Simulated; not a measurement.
# NbB2/SiC/Mg: conductance against the thickness of the layer, part 4 of 6

How fast does the current through NbB2/SiC/Mg fall with each added layer? The lower electrode is NbB2 AlB2(0001), the upper one Mg hcp(0001); the barrier is SiC wurtzite(0001) (whole bilayers). In the first transport cell, after relaxation, the nearest pair of electrode and barrier is Nb–C at 2.17 Å, along the normal, at the lower face and Mg–Si at 2.92 Å, at a slant, at the upper one. All share a net of side 3.09 Å, which strains the lower electrode by -0.6 %, the upper one by -3.1 % and the barrier by +0.0 %, against typed lattice constants near PBE's. The first steps treat the bulk electrodes alone.

PBE DFT, plane waves, PAW files (the session's first sound run).

So far, transmission at the Fermi level (a spin, zone mean): step 5 (transmission over a wide range of energy) 0.00880. Also channels of the lower lead: step 5 1.41.

**6. Conductance, atomic planes in the barrier 4, gap between the electrodes 7.63 Å**

Level of this step: PBE DFT, plane waves, PAW files; ballistic transmission by layer matching between semi-infinite leads.

System of this step: NbB2/SiC/Mg. The cell holds 37 atoms: 8 Nb, 14 B, 2 C, 2 Si and 11 Mg. Cell: a = 3.090 Å, b = 3.090 Å, c = 71.187 Å, α = 90.0°, β = 90.0°, γ = 120.0°. Regions: left electrode, 22 atoms (8 Nb and 14 B); barrier, 4 atoms (2 C and 2 Si); right electrode, 11 atoms (11 Mg). Vacuum lies along c.

The conductance needs T(E) within ten thermal energies of the Fermi level, on steps under 1.5 kT, and a finer mesh (30×30), since the current can rest on few wavevectors.

Contents of input.yaml:

```yaml
crystal:
  lattice:
    - [3.09, 0.0, 0.0]
    - [-1.545, 2.6760184977, 0.0]
    - [0.0, 0.0, 71.1872798447]
  atoms:
    - { symbol: Nb, position: [0.0, 0.0, 0.0983321742] }
    - { symbol: B, position: [0.33333333, 0.66666667, 0.1218481957] }
    - { symbol: B, position: [0.66666667, 0.33333333, 0.1218481957] }
    - { symbol: Nb, position: [0.0, 0.0, 0.1453642172] }
    - { symbol: B, position: [0.33333333, 0.66666667, 0.1688802387] }
    - { symbol: B, position: [0.66666667, 0.33333333, 0.1688802387] }
    - { symbol: Nb, position: [0.0, 0.0, 0.1923962603] }
    - { symbol: B, position: [0.33333333, 0.66666667, 0.2159122818] }
    - { symbol: B, position: [0.66666667, 0.33333333, 0.2159122818] }
    - { symbol: Nb, position: [0.0, 0.0, 0.2394283033] }
    - { symbol: B, position: [0.33333333, 0.66666667, 0.2629443248] }
    - { symbol: B, position: [0.66666667, 0.33333333, 0.2629443248] }
    - { symbol: Nb, position: [0.0, 0.0, 0.2864603463] }
    - { symbol: B, position: [0.33333333, 0.66666667, 0.3099763679] }
    - { symbol: B, position: [0.66666667, 0.33333333, 0.3099763679] }
    - { symbol: Nb, position: [0.0, 0.0, 0.3334923894] }
    - { symbol: B, position: [0.33333333, 0.66666667, 0.3570084109] }
    - { symbol: B, position: [0.66666667, 0.33333333, 0.3570084109] }
    - { symbol: Nb, position: [0.0, 0.0, 0.3805244324] }
    - { symbol: B, position: [0.33333333, 0.66666667, 0.4040404539] }
    - { symbol: B, position: [0.66666667, 0.33333333, 0.4040404539] }
    - { symbol: Nb, position: [0.0, 0.0, 0.4265876472] }
    - { symbol: C, position: [0.0, 0.0, 0.4570728936] }
    - { symbol: Si, position: [0.33333333, 0.66666667, 0.4651904117] }
    - { symbol: C, position: [0.33333333, 0.66666667, 0.4925132437] }
    - { symbol: Si, position: [0.0, 0.0, 0.5013980596] }
    - { symbol: Mg, position: [0.33333333, 0.66666667, 0.5338322513] }
    - { symbol: Mg, position: [0.0, 0.0, 0.5707646302] }
    - { symbol: Mg, position: [0.33333333, 0.66666667, 0.6075316519] }
    - { symbol: Mg, position: [0.0, 0.0, 0.6442986736] }
    - { symbol: Mg, position: [0.33333333, 0.66666667, 0.6810656954] }
    - { symbol: Mg, position: [0.0, 0.0, 0.7178327171] }
    - { symbol: Mg, position: [0.33333333, 0.66666667, 0.7545997389] }
    - { symbol: Mg, position: [0.0, 0.0, 0.7913667606] }
    - { symbol: Mg, position: [0.33333333, 0.66666667, 0.8281337824] }
    - { symbol: Mg, position: [0.0, 0.0, 0.8649008041] }
    - { symbol: Mg, position: [0.33333333, 0.66666667, 0.9016678258] }
kpoints:
  mp_grid: { grid: [12, 12, 1] }
scf:
  occupations: { method: fermi_dirac, width: 0.1 }
  max_iter: 150
hamiltonian:
  xc: pbe
output:
  transmission:
    kmesh: [30, 30]
    e_range: [-0.26, 0.27]
    de: 0.0375
    leads: [[9, 12], [31, 33]]
```

On the command line:

```console
> dft run input.yaml --threads 4 --pin off --max-ram 10240MiB --backend cpu --events-out ev --progress --plain --runs-dir out
```

Numbers of over 12 decimals in the logs are rounded to 6 here.

The log of the run:

```text
[...]
Crystal: 37 atoms, lattice volume = 588.640 Å³
Basis set: ecut = 420 eV, 11445 PW (Γ)
Bands: 173, of which v1, the nominal top of the filled ones, is band 136 counted from 1 (135 counted from 0)
Symmetry: 6 space group operations
[...]
k-points: 19 of 144 (time reversal used)
[...]
SCF iter   1: F=—  HF=-61550.704337 eV  |F-HF|=—  |Δ(HF+E_count)|=         —  Δρ=1.16e-2  dr2=3.44e2  ethr=1.77e-3  ⟨swp⟩=15.9  Hψ=22398  notcnv=0  defer=42
[...]
SCF iter   9: F=-61549.986577 eV  HF=-61549.986577 eV  |F-HF|=1.47e-8  |Δ(HF+E_count)|=   1.35e-8  Δρ=7.08e-7  dr2=2.05e-8  ethr=3.68e-11  ⟨swp⟩=18.0  Hψ=13438  notcnv=0
SCF 1 converged in 9 iterations: F = -61549.986577 eV  dr2 = 2.05e-8
[...]
transmission: 508 of 5005 steps passed
transmission: 1003 of 5005 steps passed
[...]
transmission: 5005 of 5005 steps passed
SCF converged after 9 iterations
Free energy (F): -61549.986577 eV
[...]
Internal energy: -61549.501942 eV  (E = F + TS)
E sigma→0 (E₀):  -61549.744259 eV
Entropy (-TS):   -0.484635 eV (-13.098 meV/atom)
Fermi energy:    9.160676 eV
[...]
--- Band table (eV; the first three rows and the last of 19) ---
  k-point 0: bands = [... 132 lower, 8.2131, 8.2131, 8.2386, 8.2386, 8.3110, 8.5518, 8.7038, 8.7038, ... 33 higher]
  k-point 1: bands = [... 132 lower, 8.0829, 8.1608, 8.4201, 8.4430, 8.5006, 8.6669, 8.7646, 8.8518, ... 33 higher]
  k-point 2: bands = [... 132 lower, 8.1894, 8.5835, 8.6102, 8.7374, 8.8127, 8.9428, 9.0402, 9.0819, ... 33 higher]
  k-point 18: bands = [... 132 lower, 9.1265, 9.1401, 9.2327, 9.3460, 9.3954, 9.4028, 9.4118, 9.4499, ... 33 higher]
--- Transmission ---
  basis      : 73 plane waves across, 55 finite elements along
  points     : 91, standing for a mesh of 30 x 30
  filling    : by the input's occupations and mesh, since the crystals that have channels conduct as metals do. If one of these is a semiconductor, that mesh has misplaced its level
[...]
filled         : 9.2 meV under the level at which it is neutral
    channels       : 1.338889e0 a spin
    conductance    : 1.2552e15 S/m² at 300 K; may be off by some 0.0 % by where its bands' edges are placed, 4.8 % from the k-mesh, 0.4 % from the distance to neutral
    slowest decay  : 0.0364 /Å at (0.3333, 0.3333)
[...]
filled         : 27.5 meV under the level at which it is neutral
    channels       : 8.411111e-1 a spin
[...]
slowest decay  : 0.0107 /Å at (0.1667, 0.1667)
  junction   : crystal 0 to crystal 1, 20.13 to 47.87 Å
    transmission   : 1.411518e-1 a spin
    conductance    : 1.3055e14 S/m² at 300 K (1.1046e14 on every other point, 1.3075e14 on every other energy)
    error estimate : 0.2 % from the energy spacing and 0.0 % from band edges of the leads and from resonances (wavevectors taken as independent; lower de), 18.7 % from the k-mesh, 13.2 % from the steps of its leads' Hamiltonians or their offsets (lay more layers), 2.6 % from the distance to neutral
    resistance     : 6.6386e-3 Ω µm² beyond half of each lead's own
```

Elapsed: 3.3 min, on 4 threads of Arm Neoverse V2, shared host; peak memory 3 GiB; 12 min of CPU time.

This step gave:

```
free energy                                         : -61549.9866 eV
Fermi energy                                        : 9.161 eV
transmission at the Fermi level (a spin, zone mean) : 0.1412
channels of the lower lead                          : 1.339
channels of the upper lead                          : 0.8411
potential step in the lower lead                    : 4.6 meV
ballistic conductance of the lower lead             : 1.26e15 S/m²
potential step in the upper lead                    : 13.4 meV
ballistic conductance of the upper lead             : 8.03e14 S/m²
junction conductance                                : 1.31e14 S/m²
error estimates by source, in the log's order       : 0.2, 0, 18.7, 13.2, 2.6 %
resistance-area product beyond the leads            : 0.006639 Ω um²
```

One spin. Transmission, zone mean against energy, zero at the Fermi level:

| energy (eV) | transmission, zone mean |
| --- | --- |
| -0.260 | 0.129 |
| -0.223 | 0.126 |
| -0.185 | 0.137 |
| -0.147 | 0.133 |
| -0.110 | 0.143 |
| -0.072 | 0.155 |
| -0.035 | 0.143 |
| 0.003 | 0.141 |
| 0.040 | 0.136 |
| 0.077 | 0.132 |
| 0.115 | 0.131 |
| 0.152 | 0.123 |
| 0.190 | 0.114 |
| 0.228 | 0.0993 |
| 0.265 | 0.105 |

One spin. Open channels, zone mean against energy, zero at the Fermi level:

| energy (eV) | lower lead | upper lead |
| --- | --- | --- |
| -0.260 | 1.12 | 0.794 |
| -0.223 | 1.19 | 0.828 |
| -0.185 | 1.22 | 0.821 |
| -0.147 | 1.31 | 0.861 |
| -0.110 | 1.30 | 0.888 |
| -0.072 | 1.31 | 0.901 |
| -0.035 | 1.32 | 0.861 |
| 0.003 | 1.34 | 0.841 |
| 0.040 | 1.34 | 0.861 |
| 0.077 | 1.43 | 0.854 |
| 0.115 | 1.43 | 0.914 |
| 0.152 | 1.46 | 0.921 |
| 0.190 | 1.46 | 0.901 |
| 0.228 | 1.58 | 0.914 |
| 0.265 | 1.58 | 0.908 |

Transmission over k1 and k2. At 0.0025 eV from the Fermi level.

Ten even steps from '0' (0.000) to '9' (0.896), each cell a mean:
```
000003322205100000100000000010
000004943328620000010000000010
000000987007880000000000000000
426630000000000006554000000000
115790001111110004971110000000
122470100000000001172321000000
212300110000000000100231020000
227560110011102010011074740010
003890110001144030001107930010
000250110001500032100010520000
000000000001100001010000000000
000001201001141000511000002100
000004950100004033210001109720
001003966011001031111001108682
400004013101100010010001100321
100000012325010000000000105332
100000001216810001111100009631
200000000027770000111100006771
200000000021110006660066600111
000000000000000004873335940000
001000000001100000271221530000
000004011040000000004011050000
```
Columns: k1 (b1) from -0.5 to 0.467; rows upwards: k2 (b2) from -0.5 to 0.467.

G = 1.3e14 S/m² (1/G = 0.00766 Ω µm²). The largest error estimate is 19 %, from the mesh across the current. In the worse lead the potential repeats within 13 meV, which the program lets pass, though it still puts 13 % of error on the junction's conductance through them. By hand, Landauer's formula with T at one energy: G = (e²/h) ΣT / A = 3.874e-5 S × 0.282 / 8.269 Å² = 1.3e14 S/m², with T summed over both spins. The printed value averages T over the Fermi window and is 0.99 times this.

**7. Conductance, 41 atoms**

System of this step: NbB2/SiC/Mg. The cell holds 41 atoms: 8 Nb, 14 B, 4 C, 4 Si and 11 Mg. Cell: a = 3.090 Å, b = 3.090 Å, c = 76.258 Å, α = 90.0°, β = 90.0°, γ = 120.0°. Regions: left electrode, 22 atoms (8 Nb and 14 B); barrier, 8 atoms (4 C and 4 Si); right electrode, 11 atoms (11 Mg). Vacuum lies along c.

Barrier layers are added or taken out in the middle, and the relaxed faces stay.

Contents of input.yaml:

```yaml
crystal:
  lattice:
    - [3.09, 0.0, 0.0]
    - [-1.545, 2.6760184977, 0.0]
    - [0.0, 0.0, 76.2584899797]
  atoms:
    - { symbol: Nb, position: [0.0, 0.0, 0.0917930581] }
    - { symbol: B, position: [0.33333333, 0.66666667, 0.1137452578] }
    - { symbol: B, position: [0.66666667, 0.33333333, 0.1137452578] }
    - { symbol: Nb, position: [0.0, 0.0, 0.1356974576] }
    - { symbol: B, position: [0.33333333, 0.66666667, 0.1576496573] }
    - { symbol: B, position: [0.66666667, 0.33333333, 0.1576496573] }
    - { symbol: Nb, position: [0.0, 0.0, 0.1796018571] }
    - { symbol: B, position: [0.33333333, 0.66666667, 0.2015540568] }
    - { symbol: B, position: [0.66666667, 0.33333333, 0.2015540568] }
    - { symbol: Nb, position: [0.0, 0.0, 0.2235062566] }
    - { symbol: B, position: [0.33333333, 0.66666667, 0.2454584564] }
    - { symbol: B, position: [0.66666667, 0.33333333, 0.2454584564] }
    - { symbol: Nb, position: [0.0, 0.0, 0.2674106561] }
    - { symbol: B, position: [0.33333333, 0.66666667, 0.2893628559] }
    - { symbol: B, position: [0.66666667, 0.33333333, 0.2893628559] }
    - { symbol: Nb, position: [0.0, 0.0, 0.3113150556] }
    - { symbol: B, position: [0.33333333, 0.66666667, 0.3332672554] }
    - { symbol: B, position: [0.66666667, 0.33333333, 0.3332672554] }
    - { symbol: Nb, position: [0.0, 0.0, 0.3552194551] }
    - { symbol: B, position: [0.33333333, 0.66666667, 0.3771716549] }
    - { symbol: B, position: [0.66666667, 0.33333333, 0.3771716549] }
    - { symbol: Nb, position: [0.0, 0.0, 0.3982194537] }
    - { symbol: C, position: [0.0, 0.0, 0.426677423] }
    - { symbol: Si, position: [0.33333333, 0.66666667, 0.434255124] }
    - { symbol: C, position: [0.33333333, 0.66666667, 0.4597609802] }
    - { symbol: Si, position: [0.0, 0.0, 0.467629147] }
    - { symbol: C, position: [0.0, 0.0, 0.492974204] }
    - { symbol: Si, position: [0.33333333, 0.66666667, 0.5008856475] }
    - { symbol: C, position: [0.33333333, 0.66666667, 0.5262612497] }
    - { symbol: Si, position: [0.0, 0.0, 0.534555223] }
    - { symbol: Mg, position: [0.33333333, 0.66666667, 0.5648325323] }
    - { symbol: Mg, position: [0.0, 0.0, 0.5993088979] }
    - { symbol: Mg, position: [0.33333333, 0.66666667, 0.6336309028] }
    - { symbol: Mg, position: [0.0, 0.0, 0.6679529077] }
    - { symbol: Mg, position: [0.33333333, 0.66666667, 0.7022749126] }
    - { symbol: Mg, position: [0.0, 0.0, 0.7365969175] }
    - { symbol: Mg, position: [0.33333333, 0.66666667, 0.7709189224] }
    - { symbol: Mg, position: [0.0, 0.0, 0.8052409273] }
    - { symbol: Mg, position: [0.33333333, 0.66666667, 0.8395629321] }
    - { symbol: Mg, position: [0.0, 0.0, 0.873884937] }
    - { symbol: Mg, position: [0.33333333, 0.66666667, 0.9082069419] }
kpoints:
  mp_grid: { grid: [12, 12, 1] }
scf:
  occupations: { method: fermi_dirac, width: 0.1 }
  max_iter: 150
hamiltonian:
  xc: pbe
output:
  transmission:
    kmesh: [30, 30]
    e_range: [-0.26, 0.27]
    de: 0.0375
    leads: [[9, 12], [35, 37]]
```

The log of the run:

```text
[...]
Crystal: 41 atoms, lattice volume = 630.574 Å³
Basis set: ecut = 420 eV, 12255 PW (Γ)
Bands: 185, of which v1, the nominal top of the filled ones, is band 144 counted from 1 (143 counted from 0)
Symmetry: 6 space group operations
[...]
k-points: 19 of 144 (time reversal used)
[...]
SCF iter   1: F=—  HF=-63324.775755 eV  |F-HF|=—  |Δ(HF+E_count)|=         —  Δρ=1.06e-2  dr2=3.09e2  ethr=1.77e-3  ⟨swp⟩=15.3  Hψ=24819  notcnv=0  defer=86
[...]
SCF iter  10: F=-63324.167131 eV  HF=-63324.167131 eV  |F-HF|=1.07e-8  |Δ(HF+E_count)|=   4.21e-9  Δρ=6.37e-7  dr2=1.66e-8  ethr=3.47e-11  ⟨swp⟩=19.1  Hψ=13507  notcnv=0
SCF 1 converged in 10 iterations: F = -63324.167131 eV  dr2 = 1.66e-8
[...]
transmission: 553 of 5460 steps passed
transmission: 1093 of 5460 steps passed
[...]
transmission: 5460 of 5460 steps passed
SCF converged after 10 iterations
Free energy (F): -63324.167131 eV
[...]
Internal energy: -63323.677722 eV  (E = F + TS)
E sigma→0 (E₀):  -63323.922426 eV
Entropy (-TS):   -0.489409 eV (-11.937 meV/atom)
Fermi energy:    9.234849 eV
[...]
--- Band table (eV; the first three rows and the last of 19) ---
  k-point 0: bands = [... 140 lower, 8.2855, 8.2855, 8.3705, 8.3705, 8.3930, 8.6211, 8.7868, 8.7868, ... 37 higher]
  k-point 1: bands = [... 140 lower, 8.1848, 8.2565, 8.4916, 8.5171, 8.5770, 8.7272, 8.8408, 8.9309, ... 37 higher]
  k-point 2: bands = [... 140 lower, 8.2635, 8.6576, 8.6844, 8.8121, 8.9233, 9.0165, 9.0649, 9.1555, ... 37 higher]
  k-point 18: bands = [... 140 lower, 9.1866, 9.1994, 9.3042, 9.4201, 9.4759, 9.4801, 9.4856, 9.4891, ... 37 higher]
--- Transmission ---
  basis      : 73 plane waves across, 60 finite elements along
  points     : 91, standing for a mesh of 30 x 30
[...]
filled         : 9.3 meV under the level at which it is neutral
    channels       : 1.338889e0 a spin
[...]
slowest decay  : 0.0364 /Å at (0.3333, 0.3333)
[...]
filled         : 29.4 meV under the level at which it is neutral
    channels       : 8.411111e-1 a spin
[...]
slowest decay  : 0.0110 /Å at (0.3000, 0.0333)
  junction   : crystal 0 to crystal 1, 20.13 to 52.94 Å
    transmission   : 1.360762e-2 a spin
[...]
resistance     : 8.2571e-2 Ω µm² beyond half of each lead's own
```

Run time: 3.8 min. Hardware: 4 threads; peak memory 3.3 GiB.

This step gave:

```yaml
free_energy: -63324.1671 eV
fermi_energy: 9.235 eV
transmission_at_the_fermi_level_a_spin_zone_mean: 0.01361
potential_step_in_the_lower_lead: 4.5 meV
potential_step_in_the_upper_lead: 14.1 meV
junction_conductance: 1.20e13 S/m²
error_estimates_by_source_in_the_log_s_order: 2.8, 0.1, 29.9, 18.6, 4.3 %
resistance_area_product_beyond_the_leads: 0.08257 Ω um²
```

One spin. The transmission, zone mean by energy, zero at the Fermi level:

| energy (eV) | transmission, zone mean |
| --- | --- |
| -0.260 | 0.0201 |
| -0.223 | 0.0161 |
| -0.185 | 0.0141 |
| -0.147 | 0.0173 |
| -0.110 | 0.0201 |
| -0.072 | 0.0145 |
| -0.035 | 0.0114 |
| 0.003 | 0.0136 |
| 0.040 | 0.0118 |
| 0.077 | 0.0107 |
| 0.115 | 0.0115 |
| 0.152 | 0.0155 |
| 0.190 | 0.0137 |
| 0.228 | 0.00983 |
| 0.265 | 0.00824 |

One spin. Open channels, zone mean against energy, zero at the Fermi level:

| energy (eV) | lower lead | upper lead |
| --- | --- | --- |
| -0.260 | 1.12 | 0.794 |
| -0.223 | 1.19 | 0.814 |
| -0.185 | 1.22 | 0.821 |
| -0.147 | 1.31 | 0.861 |
| -0.110 | 1.30 | 0.874 |
| -0.072 | 1.31 | 0.901 |
| -0.035 | 1.32 | 0.861 |
| 0.003 | 1.34 | 0.841 |
| 0.040 | 1.34 | 0.861 |
| 0.077 | 1.43 | 0.861 |
| 0.115 | 1.43 | 0.888 |
| 0.152 | 1.46 | 0.921 |
| 0.190 | 1.46 | 0.901 |
| 0.228 | 1.58 | 0.901 |
| 0.265 | 1.58 | 0.908 |

Transmission over k1 and k2. At 0.0025 eV from the Fermi level.

Values, 12 rows by 16 columns, each cell a mean:
```
0.000 0.000 0.015 0.082 0.016 0.028 0.069 0.006 0.000 0.002 0.001 0.001 0.004 0.002 0.000 0.002
0.009 0.021 0.007 0.024 0.004 0.002 0.017 0.013 0.000 0.021 0.011 0.001 0.001 0.002 0.000 0.000
0.016 0.081 0.018 0.000 0.002 0.004 0.004 0.002 0.000 0.027 0.070 0.014 0.009 0.002 0.002 0.005
0.016 0.012 0.001 0.003 0.003 0.003 0.005 0.006 0.002 0.003 0.002 0.007 0.015 0.007 0.000 0.001
0.006 0.090 0.015 0.003 0.003 0.010 0.045 0.077 0.033 0.006 0.004 0.002 0.037 0.074 0.000 0.002
0.000 0.005 0.006 0.001 0.002 0.010 0.063 0.006 0.022 0.047 0.011 0.002 0.002 0.009 0.000 0.000
0.001 0.001 0.011 0.027 0.002 0.004 0.021 0.071 0.021 0.072 0.038 0.003 0.003 0.003 0.031 0.005
0.004 0.001 0.009 0.079 0.006 0.002 0.004 0.011 0.033 0.032 0.020 0.003 0.005 0.002 0.025 0.065
0.010 0.001 0.000 0.009 0.017 0.008 0.004 0.002 0.001 0.002 0.002 0.002 0.002 0.001 0.007 0.018
0.010 0.002 0.002 0.003 0.006 0.027 0.083 0.019 0.000 0.002 0.003 0.002 0.000 0.003 0.051 0.070
0.000 0.000 0.000 0.002 0.000 0.000 0.000 0.001 0.000 0.043 0.041 0.007 0.031 0.054 0.000 0.000
0.001 0.001 0.002 0.009 0.009 0.005 0.001 0.001 0.000 0.004 0.041 0.016 0.027 0.036 0.000 0.000
```
Columns: k1 (b1) from -0.5 to 0.467; rows upwards: k2 (b2) from -0.5 to 0.467.

G = 1.2e13 S/m² (1/G = 0.0836 Ω µm²), 0.092 times the step before of this kind. The largest error estimate is 30 %, from the mesh across the current. In the worse lead the potential repeats within 14 meV, which the program lets pass, though it still puts 19 % of error on the junction's conductance through them.

(Part 4 of 6 ends here.)

[Logs are printed without paths, hosts, clocks, repeated set-up lines and the standing remarks that a program may print on its own settings, such as how far it seeks lower states.]

[Hosts, paths, dates, database ids (printed as entryN), source tags and the programs' standing remarks are cut or masked in the printed files.]
